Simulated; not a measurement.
## Mo(110): dipole of the cell against applied field, fitted and tested on a withheld row

System: Mo(110), 5 Mo in the cell. Cell as run: a = 2.728, b = 2.728, c = 26.910 Å, angles 90.0, 90.0, 70.5°, 5 atoms. From the study “How Mo(110) screens a field”.

Method: plane-wave DFT, PBE, built-in PAW; screening of a field by a metal slab. The program's warnings: xc potential rough in thin density. The atoms are held at bulk positions with the tabulated experimental lattice constant.

The table, with one value held back:

| applied field (V/Å) | dipole of the cell (e·Å) |
| --- | --- |
| -0.2 | -0.1006 |
| -0.1 | -0.0503 |
| -0.05 | ? |
| 0 | 0.0000 |
| 0.05 | 0.0252 |
| 0.1 | 0.0503 |
| 0.2 | 0.1006 |
| 0.4 | 0.2014 |

Fit the rows given and predict the dipole of the cell at applied field = -0.05 V/Å.

**Law.** In a weak field the induced dipole is proportional to the field, so the points should lie on a straight line whose intercept is the permanent dipole. In symbols, p = c0 + c1 F, with dipole of the cell in e·Å.

**Fit.** Least squares on 7 rows: the means are 0.0642857 for F and 0.0323714 for the value; the sums about the means are Sxx = 0.233571 and Sxy = 0.117553. So c1 = Sxy/Sxx = 0.503284 and c0 = 0.0323714 − c1 × 0.0642857 = 1.7431e-5.

| applied field (V/Å) | computed | fit | computed − fit |
| --- | --- | --- | --- |
| -0.2 | -0.1006 | -0.10064 | 0.00004 |
| -0.1 | -0.0503 | -0.05031 | 0.00001 |
| 0 | 0.0000 | 0.00002 | -0.00002 |
| 0.05 | 0.0252 | 0.02518 | 0.00002 |
| 0.1 | 0.0503 | 0.05035 | -0.00005 |
| 0.2 | 0.1006 | 0.10067 | -0.00007 |
| 0.4 | 0.2014 | 0.20133 | 0.00007 |

The slope, 0.503 e Å²/V, is the response of the cell; times 14.40 eV Å it is a polarisability volume α of 7.25 Å³. Over the cell's area of 7.016 Å², 4πα/A = 13 Å, which in a slab model is d (1 − 1/ε).

**Prediction.** At applied field = -0.05 V/Å the law predicts -0.02515 e·Å. The computed value is -0.0252 e·Å, within one unit of its last digit of the prediction. The row lies between fitted rows, so this is an interpolation. The miss is of the size of the rounding of the printed values.

Wall times in the study that this comes from, which may hold more runs than are used here (SCF, PBE, Mo, 5 atoms, k-mesh 20×20×1, cutoff 420 eV): 8 runs, 2.4 to 3.1 min each, on 2 threads of Arm Neoverse N1, shared host.

[Hosts, paths, dates, database ids (printed as entryN), source tags and the programs' standing remarks are cut or masked in the printed files.]

[Maps of the electrostatic potential energy from the program leave out the sawtooth potential of an applied field or a dipole correction, so their vacuum need not be flat; planar profiles and work functions include it.]
